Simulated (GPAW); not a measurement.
# Calculated records

Some values are withheld and marked by numbers in brackets.

## Screening of a field by TiSi2P4 monolayer

The cell holds 7 atoms: 4 P, 2 Si and 1 Ti. Cell: a = 3.556 Å, b = 3.556 Å, c = 23.372 Å, α = 90.0°, β = 90.0°, γ = 120.0°. Vacuum lies along c.

```xyz
7
Lattice="3.5565 0.0000 0.0000 -1.7782 3.0800 0.0000 0.0000 0.0000 23.3715" Properties=species:S:1:pos:R:3
P     0.0000    0.0000    7.0000
Si    0.0000    2.0533    8.0042
P     0.0000    2.0533   10.2649
Ti    0.0000    0.0000   11.6858
P     0.0000    2.0533   13.1066
Si    0.0000    2.0533   15.3673
P     0.0000    0.0000   16.3715
```

- method: GPAW, PAW setups; slab in vacuum (and 2 further levels or steps)
- program: GPAW 26.7.0
- settings of one run: mode pw, cutoff 400 eV, PBE, k mesh (9, 9), fermi-dirac smearing, smearing width 0.05 eV, nbands 200, dipole on, probe 4.8 Å, vac 7 Å
- cost: 9 runs, 57 min in all on 1 thread of Arm Neoverse V1, shared host (the runs of this entry)
- notes: The runs had no spin polarisation, so a magnetic state, which thin layers of d-metal atoms can have, wasn’t tested. The layer’s cell and atoms come from the relaxation; spin-orbit coupling and temperature are left out.
- work function, upper and lower face: 5.549 and 5.562 eV
- dipole along the normal: 7.8e-4 e Å
- induced dipole per field: [1]
- out-of-plane polarisability per area, α/(ε0 A): 11.3 Å

Fill in the bracketed values.

[1] induced dipole per field (TiSi2P4 monolayer): 0.685 e Å per V/Å. The field induces 0.685 e Å per V/Å, a polarisable thickness α/(ε0 A) of 11.3 Å beside 9.37 Å between the outermost nuclei. A perfect conductor would give the distance between its two image planes; a dielectric of thickness t gives t(1 - 1/ε).

[Logs are printed without paths, hosts, clocks, repeated set-up lines and the standing remarks that a program may print on its own settings, such as how far it seeks lower states.]

[Hosts, paths, dates, database ids (printed as entryN), source tags and the programs' standing remarks are cut or masked in the printed files.]
